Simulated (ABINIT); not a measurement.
# AlGaP2 (zincblende [001] superlattice) (P-4m2): a self-consistent loop beyond G0W0, cycle by cycle, part 2 of 2

Wanted: G0W0 and self-consistent gaps of AlGaP2 (zincblende [001] superlattice) (P-4m2), with the cost of the cycles.

ABINIT 10.8.3; LDA and many-body steps on it, plane waves. Known limits of the many-body steps: not at the basis limit; no spin-orbit coupling; coarse k mesh.

So far. Step 4 (G0W0): The gap on the mesh goes from 1.44 eV to 2.33 eV, a correction of +0.89 eV. Step 5 (evGW0, cycle 1): Against G0W0 in ABINIT (4×4×4 mesh, 224 bands, screening to 163.3 eV, Godby-Needs plasmon pole), the gap moves by +0.224 eV. This first cycle still uses the starting levels; it takes the full correction, at all points of the mesh, and its linearised value is 2.319 eV.

The structure was built from a prototype and need not be the compound's stable phase.

**6. evGW0, cycle 2**

Level of this step: evGW0 on LDA, plane waves, norm-conserving pseudopotentials (ABINIT).

The corrected levels of the last cycle go back in.

Contents of run.abi:

```
acell 3*1.0 Angstrom
rprim 
  3.831797478269 -0.000000000000 -0.000000000000
  -0.000000000000 3.831797478269 0.000000000000
  -0.000000000000 0.000000000000 5.404841216857
ntypat 3
znucl 31 15 13
natom 4
typat 1 2 3 2
xred 
  0.000000000000 0.000000000000 0.125000000000
  0.500000000000 0.000000000000 0.374249172141
  0.500000000000 0.500000000000 0.625000000000
  0.000000000000 0.500000000000 0.875750827859
pp_dirpath "pseudos"
pseudos "Ga.upf, P.upf, Al.upf"
ecut 45
ngkpt 4 4 4
nshiftk 1
shiftk 0 0 0
kptopt 1
chksymbreak 0
istwfk *1
occopt 1
irdwfk 1
optdriver 4
nband 224
gwcalctyp 10
ecutsigx 45
symsigma 1
nkptgw 18
kptgw 
  0.0000000000 0.0000000000 0.0000000000
  0.2500000000 0.0000000000 0.0000000000
  0.5000000000 0.0000000000 0.0000000000
  0.2500000000 0.2500000000 0.0000000000
  0.5000000000 0.2500000000 0.0000000000
  0.5000000000 0.5000000000 0.0000000000
  0.0000000000 0.0000000000 0.2500000000
  0.2500000000 0.0000000000 0.2500000000
  0.5000000000 0.0000000000 0.2500000000
  0.2500000000 0.2500000000 0.2500000000
  0.5000000000 0.2500000000 0.2500000000
  0.5000000000 0.5000000000 0.2500000000
  0.0000000000 0.0000000000 0.5000000000
  0.2500000000 0.0000000000 0.5000000000
  0.5000000000 0.0000000000 0.5000000000
  0.2500000000 0.2500000000 0.5000000000
  0.5000000000 0.2500000000 0.5000000000
  0.5000000000 0.5000000000 0.5000000000
bdgw 
  12 21
  12 21
  12 21
  12 21
  12 21
  12 21
  12 21
  12 21
  12 21
  12 21
  12 21
  12 21
  12 21
  12 21
  12 21
  12 21
  12 21
  12 21
ecuteps 6
irdscr 1
ppmodel 1
irdqps 1
indata_prefix "in"
outdata_prefix "out"
tmpdata_prefix "tmp"
```

The run is started by

```console
> OMP_NUM_THREADS=1 mpirun -n 4 abinit run.abi > log
```

Numbers of over 12 decimals in the logs are rounded to 6 here.

Log:

```text
.Version 10.8.3 of ABINIT. v10.8.2 released Aug 2026.

 Symmetries : space group P-4 m 2 (#115); Bravais tP (primitive tetrag.)
[... echo of the input left out ...]
== DATASET  1 ==================================================================
-   mpi_nproc: 4, omp_nthreads: 1 (-1 if OMP is not activated)

--- !DatasetInfo
iteration_state: {dtset: 1, }
dimensions: {natom: 4, nkpt: 18, mband: 224, nsppol: 1, nspinor: 1, nspden: 1, mpw: 7774, }
cutoff_energies: {ecut:  45.0, pawecutdg:  -1.0, }
[...]
.  kptgw no:  3; Maximum DeltaE = (   0.044  -0.001) for band index:  2
[...]
.  kptgw no: 17; Maximum DeltaE = (   0.033   0.000) for band index:  2
.  kptgw no: 18; Maximum DeltaE = (  -0.046  -0.000) for band index:  9

== END DATASET(S) ==============================================================
================================================================================

 -outvars: echo values of variables after computation  --------
           etotal      0.0000000000E+00
            nband         224
             nkpt          18
          spgroup         115
 [... the other variables as echoed above ...]

 Calculation completed.
```

Run time: 28 min. Hardware: 4 MPI ranks of Arm Neoverse V2, shared host; peak memory 5.9 GiB.

This step gave:

| Item | Value |
| --- | --- |
| quasiparticle gap on the mesh | 2.412 eV |
| gap of the density functional on the mesh | 1.440 eV |
| k of the valence top | 0, 0, 0 |
| k of the conduction bottom | 0.5, 0.5, 0 |
| least direct quasiparticle gap on the computed points | 2.458 eV |

Against the cycle before, the gap moves by −0.141 eV.

**7. evGW0, cycle 3**

run.abi is that of step 6.

Log:

```text
.Version 10.8.3 of ABINIT. v10.8.2 released Aug 2026.

 Symmetries : space group P-4 m 2 (#115); Bravais tP (primitive tetrag.)
[... echo of the input left out ...]
== DATASET  1 ==================================================================
-   mpi_nproc: 4, omp_nthreads: 1 (-1 if OMP is not activated)

--- !DatasetInfo
iteration_state: {dtset: 1, }
dimensions: {natom: 4, nkpt: 18, mband: 224, nsppol: 1, nspinor: 1, nspden: 1, mpw: 7774, }
cutoff_energies: {ecut:  45.0, pawecutdg:  -1.0, }
[...]
.  kptgw no:  3; Maximum DeltaE = (   0.009  -0.000) for band index:  8
[...]
.  kptgw no: 17; Maximum DeltaE = (   0.002   0.000) for band index:  2
.  kptgw no: 18; Maximum DeltaE = (   0.008  -0.000) for band index:  9

== END DATASET(S) ==============================================================
================================================================================

 -outvars: echo values of variables after computation  --------
           etotal      0.0000000000E+00
            nband         224
             nkpt          18
          spgroup         115
 [... the other variables as echoed above ...]

 Calculation completed.
```

Wall time 28 min (4 MPI ranks); peak memory 5.9 GiB.

This step gave:

```
quasiparticle gap on the mesh                         : 2.43 eV
gap of the density functional on the mesh             : 1.440 eV
k of the valence top                                  : 0, 0, 0
k of the conduction bottom                            : 0.5, 0.5, 0
least direct quasiparticle gap on the computed points : 2.476 eV
```

Against the cycle before, the gap moves by +0.018 eV.

**8. Side by side**

Times are wall times on 4 MPI ranks of Arm Neoverse V2, shared host, good to a factor of about two. A run's time includes the screening step that it read.

| run | mesh | bands | screening cutoff (eV) | DFT gap (eV) | gap on the mesh (eV) | direct (eV) | ε∞ used | time |
| --- | --- | --- | --- | --- | --- | --- | --- | --- |
| G0W0 | 4×4×4 | 224 | 163.3 | 1.440 | 2.329 | 2.374 | 11.08 | 12 min |
| evGW0, cycle 1 | 4×4×4 | 224 | 163.3 | 1.440 | 2.553 | 2.597 | 11.08 | 39 min |
| evGW0, cycle 2 | 4×4×4 | 224 | 163.3 | 1.440 | 2.412 | 2.458 | 11.08 | 39 min |
| evGW0, cycle 3 | 4×4×4 | 224 | 163.3 | 1.440 | 2.430 | 2.476 | 11.08 | 39 min |

**9. Summary of results**

| Item | Value |
| --- | --- |
| G0W0 | 2.329 eV |
| evGW0, cycle 1 | 2.553 eV |
| evGW0, cycle 2 | 2.412 eV |
| evGW0, cycle 3 | 2.430 eV |
| known limits | not at the basis limit; no spin-orbit coupling; coarse k mesh |

**Reading.** Only the bands that the input lists are updated; the others, empty or deep, keep the functional's energies or take a rigid shift. evGW0 ends at 2.43 eV, +0.10 eV from G0W0, after 3 cycles that took 83 min beside the first screening; the last moved the gap by 0.018 eV. The first cycle of evGW0 takes the full correction, without the factor Z, so it overshoots the one-shot value. Bands and cutoff are finite, so the gap is not at the basis limit. The miss can reach some tenths of an eV and take either sign; the mesh is an error of its own. The 4×4×4 mesh is coarse for this cell, which bears on the long-range parts of exchange and screening. The many-body steps are scalar-relativistic: spin-orbit coupling is not in them.

[Paths, hosts, dates, memory and timing lines, banners, echoed tables and standing remarks are left out of the program output.]

[Logs are printed without paths, hosts, clocks, repeated set-up lines and the standing remarks that a program may print on its own settings, such as how far it seeks lower states.]

[Runs of the session that timed out or met a known fault of the program may be left out.]

[Hosts, paths, dates, database ids (printed as entryN), source tags and the programs' standing remarks are cut or masked in the printed files.]

[G0W0 gaps are taken among the corrected bands and points alone; a level outside them can change the order at an edge.]

[Where the unnamed code stands beside ABINIT at settings called matched, ABINIT's density can come from a denser mesh and the files from another edition; pairs whose starting gaps differed by over 0.03 eV were left out, so agreement reads better than it is.]
